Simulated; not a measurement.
# The 1T-PbCl2 bilayer (AA) between two gates, part 2 of 2

Aim: screening and gap of the neutral 1T-PbCl2 bilayer (AA) between oppositely charged gates.

Plane-wave DFT, LDA, built-in PAW (the session's first sound run).

So far, gap on the k-mesh (eV): step 2 (relaxing the slab) 2.58; step 5 (band structure, k-mesh 24×24×1, displacement field 1.81 V/nm) 2.45; step 6 (band structure, k-mesh 24×24×1, displacement field 2.71 V/nm) 2.34; step 7 (band structure, k-mesh 24×24×1, displacement field 3.62 V/nm) 2.21; step 8 (band structure, k-mesh 24×24×1, displacement field -1.81 V/nm) 2.45.

## 10. A changed input: hamiltonian.xc = "revpbe"

This step: plane-wave DFT, LDA, built-in PAW, but for the change named below.

A run with a changed input: it repeats the earlier run at 0.905 V/nm with hamiltonian.xc from lda to revpbe.

Input file input.yaml:

```yaml
crystal:
  lattice:
    - [4.2360550438, 0.0, 0.0]
    - [-2.1180275219, 3.6685312798, 0.0]
    - [0.0, 0.0, 47.388385309]
  atoms:
    - { symbol: Cl, position: [0.6666666667, 0.3333333333, 0.4104381247] }
    - { symbol: Pb, position: [0.0, 0.0, 0.4417442331] }
    - { symbol: Cl, position: [0.3333333333, 0.6666666667, 0.4731171752] }
    - { symbol: Cl, position: [0.6666666667, 0.3333333333, 0.5268828248] }
    - { symbol: Pb, position: [0.0, 0.0, 0.5582557669] }
    - { symbol: Cl, position: [0.3333333333, 0.6666666667, 0.5895618753] }
  periodic: [true, true, false]
  symmetry: { detect: true }
kpoints:
  mp_grid: { grid: [24, 24, 1] }
  band_path:
    path: [[0, 0, 0], [0.5, 0, 0], [0.33333333, 0.33333333, 0], [0, 0, 0]]
    npoints: 16
hamiltonian:
  xc: revpbe
scf:
  occupations: { method: fermi_dirac, width: 0.05 }
  convergence: { dr2_threshold: 1.0e-10 }
output:
  forces: true
  eigenvalues: true
  write_potential: true
  write_density: true
  volumetric_format: npy
external_charges:
  - { charge: 0, barrier: 10, axis: 3, height: 31.438, sigma: 0.25 }
  - { charge: -0.00777, axis: 3, height: 32.938, sigma: 0.5 }
  - { charge: 0, barrier: 10, axis: 3, height: 15.95, sigma: 0.25 }
  - { charge: 0.00777, axis: 3, height: 14.45, sigma: 0.5 }
```

On the command line:

```sh
> dft run input.yaml --threads 4 --pin off --max-ram 6144MiB --backend cpu --events-out ev --progress --plain --runs-dir out
```

Run time: 68 s. Hardware: 4 threads of Arm Neoverse V2, shared host; peak memory 1.7 GiB.

This step gave:

- gap on the k-mesh: 2.922 eV
- gap along the path: 2.922 eV
- smallest direct gap along the path: 3.341 eV
- gap, the smaller of path and mesh: 2.922 eV
- potential beyond the upper barrier and gate, less the barrier, from the Fermi level: 5.834 eV

Electronic bands along the path, in eV, zero at the Fermi level of the run, which the smearing sets inside the gap:

| point | band 25 | band 26 | band 27 | band 28 | band 29 | band 30 | band 31 | band 32 |
| --- | --- | --- | --- | --- | --- | --- | --- | --- |
| Γ | -3.05 | -2.87 | -2.50 | -1.93 | 1.41 | 1.63 | 3.22 | 3.22 |
| halfway | -2.94 | -2.74 | -2.07 | -1.77 | 2.19 | 2.44 | 3.20 | 3.47 |
| M | -2.95 | -2.93 | -2.02 | -1.88 | 2.37 | 2.52 | 3.96 | 4.08 |
| halfway | -2.92 | -2.79 | -1.87 | -1.70 | 2.81 | 2.98 | 3.82 | 3.98 |
| K | -2.80 | -2.78 | -1.84 | -1.51 | 3.47 | 3.48 | 3.76 | 3.77 |
| halfway | -2.95 | -2.71 | -1.92 | -1.76 | 2.60 | 2.83 | 2.91 | 3.26 |
| Γ | -3.05 | -2.87 | -2.50 | -1.93 | 1.41 | 1.63 | 3.22 | 3.22 |

Force by atom:

| atom | x (eV/Å) | y (eV/Å) | z (eV/Å) | size |
| --- | --- | --- | --- | --- |
| Cl1 | 0.000 | 0.000 | -0.609 | 0.609 |
| Pb2 | 0.000 | 0.000 | 0.014 | 0.014 |
| Cl3 | 0.000 | 0.000 | 0.224 | 0.224 |
| Cl4 | 0.000 | 0.000 | -0.274 | 0.274 |
| Pb5 | 0.000 | 0.000 | 0.087 | 0.087 |
| Cl6 | 0.000 | 0.000 | 0.558 | 0.558 |

| quantity | this run | earlier run | difference |
| --- | --- | --- | --- |
| gap along the path (eV) | 2.922 | 2.538 | 0.38 |
| smallest direct gap along the path (eV) | 3.341 | 2.961 | 0.38 |
| gap on the k-mesh (eV) | 2.922 | 2.538 | 0.38 |
| potential beyond the upper barrier and gate, less the barrier, from the Fermi level (eV) | 5.834 | 6.323 | -0.49 |

What moves beyond 0.01 in its unit (for the dipole 0.5 % and 5e-5 e·Å): potential beyond the upper barrier and gate, less the barrier, from the Fermi level (-0.488 eV), gap on the k-mesh (+0.384 eV), gap along the path (+0.384 eV) and smallest direct gap along the path (+0.38 eV).

## 11. Varying the input

Another changed input: it repeats the earlier run at 0.905 V/nm with hamiltonian.xc from lda to pbe and crystal.symmetry from detect: true to detect: false.

input.yaml: that of step 10 with these lines changed.

```diff
@@ -13,3 +13,3 @@
   periodic: [true, true, false]
-  symmetry: { detect: true }
+  symmetry: { detect: false }
 kpoints:
@@ -20,3 +20,3 @@
 hamiltonian:
-  xc: revpbe
+  xc: pbe
 scf:
```

The job ended after 4.6 min (4 threads; peak memory 4.6 GiB; 18 min of CPU time).

Numbers from this step:

| Quantity | Value |
| --- | --- |
| gap on the k-mesh | 2.787 eV |
| gap along the path | 2.787 eV |
| smallest direct gap along the path | 3.211 eV |
| gap, the smaller of path and mesh | 2.787 eV |
| potential beyond the upper barrier and gate, less the barrier, from the Fermi level | 5.982 eV |

Electronic bands along the path, in eV, zero at the Fermi level of the run, which the smearing sets inside the gap:

| point | band 25 | band 26 | band 27 | band 28 | band 29 | band 30 | band 31 | band 32 |
| --- | --- | --- | --- | --- | --- | --- | --- | --- |
| Γ | -2.98 | -2.81 | -2.45 | -1.87 | 1.35 | 1.57 | 3.22 | 3.22 |
| halfway | -2.87 | -2.67 | -2.01 | -1.70 | 2.14 | 2.40 | 3.18 | 3.46 |
| M | -2.88 | -2.86 | -1.96 | -1.82 | 2.33 | 2.48 | 3.98 | 4.08 |
| halfway | -2.85 | -2.72 | -1.81 | -1.64 | 2.78 | 2.95 | 3.83 | 3.98 |
| K | -2.73 | -2.71 | -1.77 | -1.44 | 3.46 | 3.47 | 3.75 | 3.76 |
| halfway | -2.88 | -2.64 | -1.86 | -1.70 | 2.56 | 2.80 | 2.88 | 3.24 |
| Γ | -2.98 | -2.81 | -2.45 | -1.87 | 1.35 | 1.57 | 3.22 | 3.22 |

Force by atom:

| atom | x (eV/Å) | y (eV/Å) | z (eV/Å) | size |
| --- | --- | --- | --- | --- |
| Cl1 | 0.000 | 0.000 | -0.467 | 0.467 |
| Pb2 | 0.000 | 0.000 | 0.025 | 0.025 |
| Cl3 | 0.000 | 0.000 | 0.195 | 0.195 |
| Cl4 | 0.000 | 0.000 | -0.244 | 0.244 |
| Pb5 | 0.000 | 0.000 | 0.074 | 0.074 |
| Cl6 | 0.000 | 0.000 | 0.417 | 0.417 |

| quantity | this run | earlier run | difference |
| --- | --- | --- | --- |
| gap along the path (eV) | 2.787 | 2.538 | 0.25 |
| smallest direct gap along the path (eV) | 3.211 | 2.961 | 0.25 |
| gap on the k-mesh (eV) | 2.787 | 2.538 | 0.25 |
| potential beyond the upper barrier and gate, less the barrier, from the Fermi level (eV) | 5.982 | 6.323 | -0.34 |

What moves beyond 0.01 in its unit (for the dipole 0.5 % and 5e-5 e·Å): potential beyond the upper barrier and gate, less the barrier, from the Fermi level (-0.341 eV), smallest direct gap along the path (+0.251 eV), gap on the k-mesh (+0.249 eV) and gap along the path (+0.249 eV).

## 12. Summary of results

- gap with uncharged gates: 2.58 eV
- electrostatic distance between the gates: 10.5 Å
- geometric distance between the gates: 18.5 Å
- gap at 3.62 V/nm: 2.21 eV

The gap goes from 2.58 to 2.21 eV at 3.6 V/nm. The layers screen the field: the voltage is that of a vacuum gap 8.0 Å narrower than the real distance. The gates are charged sheets behind model barriers, not atoms. Gaps are the smaller of those on the path and on the mesh; band edges between these points would make them smaller still. Spin-orbit coupling is left out, which matters for the bands of elements this heavy.

[Logs are printed without paths, hosts, clocks, repeated set-up lines and the standing remarks that a program may print on its own settings, such as how far it seeks lower states.]

[Hosts, paths, dates, database ids (printed as entryN), source tags and the programs' standing remarks are cut or masked in the printed files.]

[Maps of the electrostatic potential energy from the program leave out the sawtooth potential of an applied field or a dipole correction, so their vacuum need not be flat; planar profiles and work functions include it.]
